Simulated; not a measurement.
# Simulated STM of Fe monolayer on Ag(111), started ferromagnetic, part 2 of 3

Aim: Tersoff-Hamann images and vacuum spectra of Fe monolayer on Ag(111), started ferromagnetic.

Plane-wave DFT, PBE, built-in PAW (the session's first sound run).

So far, work function, upper face (eV): step 2 (relaxing the slab) 4.39.

## 3. Band densities for the images

This step: plane-wave DFT, PBE, built-in PAW; Tersoff-Hamann images.

In the Tersoff-Hamann model the current follows the density of the states between the Fermi level and the bias, at the tip's place. That density is a faint tail, so the mesh is dense, empty bands are added and converged tightly, and narrow windows give the spectrum.

Input file input.yaml:

```yaml
crystal:
  lattice:
    - [5.7841334701, 0.0, 0.0]
    - [1.4460333675, 2.504603262, 0.0]
    - [0.0, 0.0, 26.3184253813]
  atoms:
    - { symbol: Ag, position: [0.33333333, 0.66666667, 0.3229676501] }
    - { symbol: Ag, position: [0.83333333, 0.66666667, 0.3229676501] }
    - { symbol: Ag, position: [0.0, 0.0, 0.4126904419] }
    - { symbol: Ag, position: [0.5, 0.0, 0.4126904419] }
    - { symbol: Ag, position: [0.1654523861, 0.3359134628, 0.5045388042] }
    - { symbol: Ag, position: [0.6654523861, 0.3359134628, 0.5045388042] }
    - { symbol: Ag, position: [0.3301688576, 0.6729914702, 0.5965842015] }
    - { symbol: Ag, position: [0.8301688576, 0.6729914702, 0.5965842015] }
    - { symbol: Fe, position: [-0.002848607, 0.0057524937, 0.680555933], spin: 3.0 }
    - { symbol: Fe, position: [0.497151393, 0.0057524937, 0.680555933], spin: 3.0 }
magnetization:
  spin_polarized: true
kpoints:
  mp_grid: { grid: [12, 24, 1] }
hamiltonian:
  xc: pbe
scf:
  occupations: { method: fermi_dirac, width: 0.05 }
  convergence: { dr2_threshold: 1.0e-09 }
  n_extra_bands: 22
efield:
  axis: 3
  dipole_correction: true
  ramp_position: 0.97
  ramp_width: 0.06
output:
  band_densities:
    - { e_range: [-0.1, 0] }
    - { e_range: [-0.5, 0] }
    - { e_range: [-1.0, 0] }
    - { e_range: [0, 0.1] }
    - { e_range: [0, 0.5] }
    - { e_range: [0, 1.0] }
    - { e_range: [-2.0, -1.8] }
    - { e_range: [-1.8, -1.6] }
    - { e_range: [-1.6, -1.4] }
    - { e_range: [-1.4, -1.2] }
    - { e_range: [-1.2, -1.0] }
    - { e_range: [-1.0, -0.8] }
    - { e_range: [-0.8, -0.6] }
    - { e_range: [-0.6, -0.4] }
    - { e_range: [-0.4, -0.2] }
    - { e_range: [-0.2, 0.0] }
    - { e_range: [0.0, 0.2] }
    - { e_range: [0.2, 0.4] }
    - { e_range: [0.4, 0.6] }
    - { e_range: [0.6, 0.8] }
    - { e_range: [0.8, 1.0] }
    - { e_range: [1.0, 1.2] }
    - { e_range: [1.2, 1.4] }
    - { e_range: [1.4, 1.6] }
    - { e_range: [1.6, 1.8] }
    - { e_range: [1.8, 2.0] }
  band_residual_tolerance: 0.0001
  dos: { projected: true, e_range: [-5, 4] }
  write_potential: true
  write_density: true
  volumetric_format: npy
```

Command:

```bash
$ dft run input.yaml --threads 4 --pin off --max-ram 12288MiB --backend cpu --events-out ev --progress --plain --runs-dir out
```

Numbers of over 12 decimals in the logs are rounded to 6 here.

The program printed:

```text
[...]
Crystal: 10 atoms, lattice volume = 381.274 Å³
Basis set: ecut = 420 eV, 7467 PW (Γ)
Bands: 114, of which v1, the nominal top of the filled ones, is band 92 counted from 1 (91 counted from 0)
Symmetry: 2 space group operations
k-points: 146 of 288 (time reversal used)
[...]
Starting moments: Σ|m| = 6 μB on 2 of 10 sites
[...]
SCF iter   1: F=—  HF=-69682.726943 eV  |F-HF|=—  |Δ(HF+E_count)|=         —  Δρ=2.65e-2 (↑2.64e-2 ↓2.65e-2)  dr2=4.25e1  dr2_m=1.63e-1  M=5.659 μB ∫|m|=6.008 μB  β_m=1.00  ethr=3.10e-3  p=0.000 e·Å  D=7.12e-7 V/Å  ΔV_dip=-0.00 eV  dr2_dipole=1.66e1  V_vac-E_F(+/−)=5.17/5.17 eV  ⟨swp⟩=6.8  Hψ=133181  notcnv=0  defer=987
[...]
SCF iter  16: F=-69681.354426 eV  HF=-69681.354426 eV  |F-HF|=9.60e-10  |Δ(HF+E_count)|=  1.31e-10  Δρ=2.02e-7 (↑4.66e-8 ↓2.02e-7)  dr2=8.34e-10  dr2_m=3.14e-11  M=6.041 μB ∫|m|=6.603 μB  ethr=1.00e-12  p=0.007 e·Å  D=3.51e-3 V/Å  ΔV_dip=-0.09 eV  dr2_dipole=3.48e-10  V_vac-E_F(+/−)=4.36/4.45 eV  ⟨swp⟩=15.0  Hψ=136681  notcnv=0
SCF 1 converged in 16 iterations: F = -69681.354426 eV  dr2 = 8.34e-10
[...]
solved again in the potential of the output density, not every published eigenvalue holds within its bar: in spin ↑, 5295 eigenvalues moved, the lowest at band 2; the one that moved furthest (k=93, band 9), published at -83.951 eV, moved by 0.00028 eV, against a bar of 0.00013 eV; in spin ↓, 5705 eigenvalues moved, the lowest at band 2; the one that moved furthest (k=93, band 9), published at -80.488 eV, moved by 0.0 [...]
[...]
SCF converged after 16 iterations
Magnetization: 6.0409 μB (95.0205 up, 88.9795 down)
Absolute magnetization: 6.6060 μB (∫|ρ↑−ρ↓|, with the PAW one-centre terms)
[...]
Per-site moments (μB) at R_I (Å): [(-0.00533468, 1.192978), (-0.00533468, 1.192978), (-0.00403338, 1.192978), (-0.00403338, 1.192978), (-0.00679904, 1.192978), (-0.00679904, 1.192978), (0.010234, 1.142175), (0.010234, 1.142175), (3.077852, 1.142175), (3.077852, 1.142175)]
Free energy (F): -69681.354426 eV
[...]
Internal energy: -69681.300808 eV  (E = F + TS)
E sigma→0 (E₀):  -69681.327617 eV
Entropy (-TS):   -0.053619 eV (-5.362 meV/atom)
Fermi energy:    4.883942 eV
Dipole field:    D = 0.003491 V/Å  (p = 0.007356 e·Å, saw-weighted, corrected)
Work function:   Φ+ = 4.3568 eV   Φ− = 4.4486 eV
[...]
--- Band table (eV; the first three rows and the last of 292) ---
  k-point 0 ↑: bands = [... 88 lower, 2.4591, 2.4593, 2.6933, 2.8054, 2.8064, 3.4474, 4.0671, 4.8123, ... 18 higher]
  k-point 1 ↑: bands = [... 88 lower, 2.4601, 2.4731, 2.6807, 2.7611, 2.8053, 3.3988, 4.1488, 4.7619, ... 18 higher]
  k-point 2 ↑: bands = [... 88 lower, 2.5144, 2.6008, 2.6462, 2.6881, 2.8026, 3.2652, 4.3683, 4.6610, ... 18 higher]
  k-point 145 ↓: bands = [... 88 lower, 5.1435, 5.1435, 5.3162, 5.3162, 5.8666, 5.8666, 6.8355, 6.8355, ... 18 higher]
--- Band densities, each state counted as filled ---
  window                                       electrons  max residual (eV)  cut levels
  e_range: [-0.1, 0]                 0.072917 + 0.392361             1.8e-6           0
  e_range: [-0.5, 0]                 0.656250 + 2.486111             2.7e-6           0
  e_range: [-1, 0]                   1.243056 + 4.121528             2.7e-6           0
  e_range: [0, 0.1]                  0.190972 + 0.472222             1.9e-6           0
  e_range: [0, 0.5]                  1.024306 + 2.597222             5.0e-6           0
  e_range: [0, 1]                    1.784722 + 6.069444             4.7e-5           0
  e_range: [-2, -1.8]                0.625000 + 0.229167             1.7e-6           0
  e_range: [-1.8, -1.6]              0.583333 + 0.437500             1.8e-6           0
  e_range: [-1.6, -1.4]              0.427083 + 0.343750             2.7e-6           0
  e_range: [-1.4, -1.2]              0.270833 + 0.333333             2.5e-6           0
  e_range: [-1.2, -1]                0.416667 + 0.649306             2.4e-6           0
  e_range: [-1, -0.8]                0.107639 + 0.427083             2.2e-6           0
  e_range: [-0.8, -0.6]              0.312500 + 0.812500             2.2e-6           0
  e_range: [-0.6, -0.4]              0.312500 + 0.652778             2.6e-6           0
  e_range: [-0.4, -0.2]              0.312500 + 1.298611             2.7e-6           0
  e_range: [-0.2, 0]                 0.197917 + 0.930556             2.4e-6           0
  e_range: [0, 0.2]                  0.357639 + 1.055556             4.1e-6           0
  e_range: [0.2, 0.4]                0.312500 + 1.104167             5.0e-6           0
  e_range: [0.4, 0.6]                0.385417 + 1.104167             2.3e-5           0
  e_range: [0.6, 0.8]                0.166667 + 1.711806             4.7e-5           0
  e_range: [0.8, 1]                  0.562500 + 1.093750             4.6e-5           0
  e_range: [1, 1.2]                  0.197917 + 0.406250             4.9e-5           0
  e_range: [1.2, 1.4]                0.302083 + 0.541667             3.8e-5           0
  e_range: [1.4, 1.6]                0.239583 + 0.687500             4.9e-5           0
  e_range: [1.6, 1.8]                0.500000 + 0.479167             5.0e-5           0
  e_range: [1.8, 2]                  0.312500 + 0.354167             2.7e-5           0
```

The job ended after 16 min (4 threads of AMD EPYC 7R43, shared host; peak memory 11 GiB).

This step gave:

```
energy at zero smearing        : -69681.3276 eV
total moment                   : 6.041 μB
work function, upper face      : 4.357 eV
work function, lower face      : 4.449 eV
dipole along the normal        : 0.007356 e·Å
decay constant at -0.1 V       : 1.094 Å⁻¹
decay constant at -0.5 V       : 1.167 Å⁻¹
decay constant at -1 V         : 1.169 Å⁻¹
decay constant at +0.1 V       : 1.037 Å⁻¹
decay constant at +0.5 V       : 1.034 Å⁻¹
decay constant at +1 V         : 1.040 Å⁻¹
step between the vacuum levels : -0.09184 eV
```

Tip height over the top atom over a1 and a2. Constant current at the density 9.752e-04 e/Å^3, sample bias +1 V.

Ten even steps from '_' (2.980 Å) to '@' (3.032 Å):
```
@@@@##++::..::==**%%@@@@##++::..::==**%%
@@@@##++--....--++%%@@@@##++--....--++%%
%%%%##++--....::==**%%%%##++--....::==**
######++--..__..--++######++--..__..--++
++****++--..__..::==++****++--..__..::==
==++++==--..____..--==++++==--..____..--
--====--::..____..::--====--::..____..::
::::--::::..______..::::--::::..______..
....::..................::..............
........................................
....______..::::::::....______..::::::::
::..______..::------::..______..::------
--::______..::======--::______..::======
==--..____..--==++++==--..____..--==++++
**==::____..--++**##**==::____..--++**##
##++--..__..--++##%%##++--..__..--++##%%
%%**==::__..--++##@@%%**==::__..--++##@@
@@%%++--....--++%%@@@@%%++--....--++%%@@
@@%%**--....::++##@@@@%%**--....::++##@@
@@@@##==::..::==##@@@@@@##==::..::==##@@
```
Columns: a1 from 0 to 0.95; rows upwards: a2 from 0 to 0.95.

Tip height over the top atom over a1 and a2. Constant current at the density 6.358e-05 e/Å^3, sample bias -0.1 V.

Ten even steps from '0' (2.989 Å) to '9' (3.018 Å):
```
00245654210024565421
00246776410024677641
10246887521024688752
11246898641124689864
21136899752113689975
31136899853113689985
32125799863212579986
42124799974212479997
42113689874211368987
42112478864211247886
42101357764210135776
42101245654210124565
32100134543210013454
32100123333210012333
22100112222210011222
11111111111111111111
11112111111111211111
01122221100112222110
00233332100023333210
00234543100023454310
```
Columns: a1 from 0 to 0.95; rows upwards: a2 from 0 to 0.95.

Tip height over the top atom over a1 and a2. Constant current at the density 4.243e-04 e/Å^3, sample bias -1 V, tip polarisation 0.4 along the up spin.

Ten even steps from '0' (2.982 Å) to '9' (3.009 Å):
```
01257886410125788641
11257887521125788752
21257898642125789864
32357998753235799875
43457999864345799986
55557999875555799987
76567899987656789998
87778899988777889998
88778899988877889998
88888888888888888888
88888888888888888888
78888877777888887777
77888876667788887666
57888875555788887555
45788865434578886543
34688864323468886432
13578864211357886421
12478874211247887421
01468875200146887520
01358875310135887531
```
Columns: a1 from 0 to 0.95; rows upwards: a2 from 0 to 0.95.

Tip height over the top atom over a1 and a2. Constant current at the density 1.345e-05 e/Å^3, sample bias -1 V.

Ten even steps from '_' (4.488 Å) to '@' (4.506 Å):
```
__..::++##%%%%**--..__..::++##%%%%**--..
....::==##%%%%##==::....::==##%%%%##==::
::..::==##%%%%%%**--::..::==##%%%%%%**--
--::--++##%%@@%%##==--::--++##%%@@%%##==
==--==++##%%@@@@%%**==--==++##%%@@@@%%**
**====**##%%@@@@%%##**====**##%%@@@@%%##
##******##%%@@@@@@%%##******##%%@@@@@@%%
##########%%@@@@@@%%##########%%@@@@@@%%
%%%%####%%%%%%@@@@%%%%%%####%%%%%%@@@@%%
%%%%%%%%%%%%%%%%%%%%%%%%%%%%%%%%%%%%%%%%
%%%%%%%%%%%%%%%%##%%%%%%%%%%%%%%%%%%##%%
##%%%%@@%%%%##########%%%%@@%%%%########
##%%%%@@@@%%##******##%%%%@@@@%%##******
**##%%@@@@%%##++====**##%%@@@@%%##++====
==**##%%@@%%**==----==**##%%@@%%**==----
--==##%%%%%%**==--::--==##%%%%%%**==--::
::--**##%%%%##==::..::--**##%%%%##==::..
..::==##%%%%##==::....::==##%%%%##==::..
__..==**%%%%##++::____..==**%%%%##++::__
__..--**##%%##**--..__..--**##%%##**--..
```
Columns: a1 from 0 to 0.95; rows upwards: a2 from 0 to 0.95.

Density over a1 and a2. Constant height 4.5 Å over the top atom, sample bias -0.5 V.

Ten even steps from '_' (8.13 × 1e-6 e/Å³) to '@' (8.54 × 1e-6 e/Å³):
```
____::++##%%%%**--..____::++##%%%%**--..
__..::++##%%%%##++::__..::++##%%%%##++::
....::++##%%@@%%**--....::++##%%@@%%**--
--::--++##@@@@%%##++--::--++##@@@@%%##++
==--==++##@@@@@@%%**==--==++##@@@@@@%%**
++====++##@@@@@@%%##++====++##@@@@@@%%##
##**++**##%%@@@@@@%%##**++**##%%@@@@@@%%
####**####%%@@@@@@%%####**####%%@@@@@@%%
%%%%####%%%%@@@@@@%%%%%%####%%%%@@@@@@%%
%%%%%%%%%%%%%%%%%%%%%%%%%%%%%%%%%%%%%%%%
%%%%%%%%%%%%%%%%%%%%%%%%%%%%%%%%%%%%%%%%
##%%%%@@%%%%##########%%%%@@%%%%########
**##%%@@%%%%##**++****##%%@@%%%%##**++**
++##%%@@@@%%**++====++##%%@@@@%%**++====
==**##%%%%%%**==----==**##%%%%%%**==----
--==**%%%%%%**==::::--==**%%%%%%**==::::
..--++##%%%%**==::....--++##%%%%**==::..
__::==##%%%%**==::____::==##%%%%**==::__
__..--**%%%%##++::____..--**%%%%##++::__
____--++##%%##++--______--++##%%##++--__
```
Columns: a1 from 0 to 0.95; rows upwards: a2 from 0 to 0.95.

Local density of states 4 A over the top atom against energy, zero at the Fermi level; values in e/(Å³ eV):

```csv
energy (eV),mean over the cell,over the first top atom,over the second top atom,over Fe (atom 9),over Ag (atom 7)
-1.90,8.7e-6,8.7e-6,8.7e-6,8.7e-6,8.7e-6
-1.70,9.2e-6,9.3e-6,9.3e-6,9.3e-6,9.1e-6
-1.50,1.5e-5,1.4e-5,1.4e-5,1.4e-5,1.5e-5
-1.30,1.1e-5,1.1e-5,1.1e-5,1.1e-5,1.1e-5
-1.10,2.0e-5,2.0e-5,2.0e-5,2.0e-5,2.0e-5
-0.90,1.5e-5,1.4e-5,1.4e-5,1.4e-5,1.5e-5
-0.70,3.9e-5,3.8e-5,3.8e-5,3.8e-5,4.0e-5
-0.50,4.0e-5,3.9e-5,3.9e-5,3.9e-5,4.1e-5
-0.30,6.8e-5,6.4e-5,6.4e-5,6.4e-5,7.0e-5
-0.10,5.6e-5,5.4e-5,5.4e-5,5.4e-5,5.8e-5
-0.05,7.5e-5,7.4e-5,7.4e-5,7.4e-5,7.6e-5
0.05,2.0e-4,2.0e-4,2.0e-4,2.0e-4,2.0e-4
0.10,2.5e-4,2.5e-4,2.5e-4,2.5e-4,2.5e-4
0.30,1.6e-4,1.6e-4,1.6e-4,1.6e-4,1.6e-4
0.50,7.0e-5,7.2e-5,7.2e-5,7.2e-5,6.9e-5
0.70,8.9e-5,9.3e-5,9.3e-5,9.3e-5,8.8e-5
0.90,6.5e-5,6.8e-5,6.8e-5,6.8e-5,6.5e-5
1.10,1.2e-4,1.2e-4,1.2e-4,1.2e-4,1.2e-4
1.30,1.8e-4,1.8e-4,1.8e-4,1.8e-4,1.8e-4
1.50,9.6e-5,9.8e-5,9.8e-5,9.8e-5,9.6e-5
1.70,3.1e-4,3.2e-4,3.2e-4,3.2e-4,3.1e-4
1.90,8.2e-5,8.3e-5,8.3e-5,8.3e-5,8.2e-5
```

Spin polarisation of the vacuum states at 4 A against energy, zero at the Fermi level:

```csv
energy (eV),mean over the cell,over the first top atom,over the second top atom,over Fe (atom 9),over Ag (atom 7)
-1.90,-0.163,-0.136,-0.136,-0.136,-0.175
-1.70,0.0689,0.0833,0.0833,0.0833,0.0643
-1.50,-0.0599,-0.0334,-0.0334,-0.0334,-0.0726
-1.30,-0.252,-0.235,-0.235,-0.235,-0.257
-1.10,-0.0208,0.0232,0.0232,0.0232,-0.0370
-0.90,-0.224,-0.172,-0.172,-0.172,-0.242
-0.70,0.105,0.164,0.164,0.164,0.0820
-0.50,0.436,0.492,0.492,0.492,0.415
-0.30,0.110,0.189,0.189,0.189,0.0735
-0.10,-0.330,-0.288,-0.288,-0.288,-0.352
-0.05,-0.392,-0.380,-0.380,-0.380,-0.403
0.05,-0.436,-0.424,-0.424,-0.424,-0.441
0.10,-0.548,-0.542,-0.542,-0.542,-0.550
0.30,-0.391,-0.387,-0.387,-0.387,-0.392
0.50,0.518,0.491,0.491,0.491,0.534
0.70,0.595,0.551,0.551,0.551,0.606
0.90,0.570,0.528,0.528,0.528,0.584
1.10,-0.0542,-0.0482,-0.0482,-0.0482,-0.0563
1.30,-0.0469,-0.0491,-0.0491,-0.0491,-0.0462
1.50,-0.0839,-0.103,-0.103,-0.103,-0.0737
1.70,-0.0398,-0.0346,-0.0346,-0.0346,-0.0420
1.90,-0.479,-0.484,-0.484,-0.484,-0.470
```

States from 0 to 0.1 eV. The planar mean of the window's density by height over the top atom:

```csv
height over the top atom (Å),planar mean of the window's density (e/Å³)
1.50,0.00231
1.75,0.00155
2.00,0.00100
2.25,6.4e-4
2.50,4.0e-4
2.75,2.5e-4
3.00,1.5e-4
3.25,9.3e-5
3.50,5.6e-5
3.75,3.4e-5
4.00,2.0e-5
4.25,1.2e-5
4.50,7.0e-6
4.75,4.1e-6
5.00,2.4e-6
5.25,1.4e-6
5.50,8.2e-7
5.75,4.7e-7
6.00,2.8e-7
6.25,1.6e-7
6.50,9.3e-8
6.75,5.4e-8
```

Projected DOS per atom over height of the atomic layer and energy from the Fermi level. Layers: Ag2 Ag2 Ag2 Ag2 Fe2 from below.

Ten even steps from '_' (0.05 states/eV) to '@' (4.26 states/eV), each cell a mean:
```
__________
__________
__________
__________
__________
________..
________..
________==
________++
________++
________==
________::
________..
________::
________==
______..@@
::::::..**
@@@@##----
@@**%%++..
%%==####__
%%####%%__
**####%%__
```
Columns: height of the atomic layer (Å) from 8.5 to 17.9; rows upwards: energy from the Fermi level (eV) from -4.97 to 3.92.

Spin density in the ca plane at fractional y = 0.000, with atoms of Ag and Fe within 0.2 Å of it.

Ten even steps from '0' (0.0 e/Å³) to '9' (6.0 e/Å³), each cell a mean:
```
00000000000000000000000036300000000000000000
00000000000000000000000001000000000000000000
00000000000000000000000000000000000000000000
00000000000000000000000000000000000000000000
00000000000000000000000000000000000000000000
00000000000000000000000001000000000000000000
00000000000000000000000036300000000000000000
00000000000000000000000159400000000000000000
00000000000000000000000013100000000000000000
00000000000000000000000000000000000000000000
00000000000000000000000000000000000000000000
00000000000000000000000000000000000000000000
00000000000000000000000000000000000000000000
00000000000000000000000012100000000000000000
00000000000000000000000159500000000000000000
```
Columns run along c (16.0 Å, from fractional 0.33 to 0.94 of the cell), rows up along a (5.8 Å). Atoms in or near the plane, at fractional coordinates: Ag at (0.41, 0.00), Ag at (0.41, 0.50), Fe at (0.68, 0.00), Fe at (0.68, 0.50).

Band density in the ca plane at fractional y = 0.000, with atoms of Ag and Fe within 0.2 Å of it.

Ten steps, logarithmic in the rise over the least value, from '0' (0.00 Å⁻³) to '9' (0.22 Å⁻³), each cell a mean:
```
00001111000000000000001379732100000000000000
00000000000000000000001245421100000000000000
00000000000000000000001123221000000000000000
00000000000000000000000122211000000000000000
00000000000000000000001123221000000000000000
00000000000000000000001246421100000000000000
00001111000000000000001379732100000000000000
00001221100000000000001489742100000000000000
00000110000000000000001367631100000000000000
00000000000000000000001234321000000000000000
00000000000000000000000122211000000000000000
00000000000000000000000122211000000000000000
00000000000000000000001234321000000000000000
00000110000000000000001367631100000000000000
00001221100000000000001489742100000000000000
```
Columns run along c (16.0 Å, from fractional 0.33 to 0.94 of the cell), rows up along a (5.8 Å). Atoms in or near the plane, at fractional coordinates: Ag at (0.41, 0.00), Ag at (0.41, 0.50), Fe at (0.68, 0.00), Fe at (0.68, 0.50).

(Part 2 of 3 ends here.)

[Logs are printed without paths, hosts, clocks, repeated set-up lines and the standing remarks that a program may print on its own settings, such as how far it seeks lower states.]

[Hosts, paths, dates, database ids (printed as entryN), source tags and the programs' standing remarks are cut or masked in the printed files.]
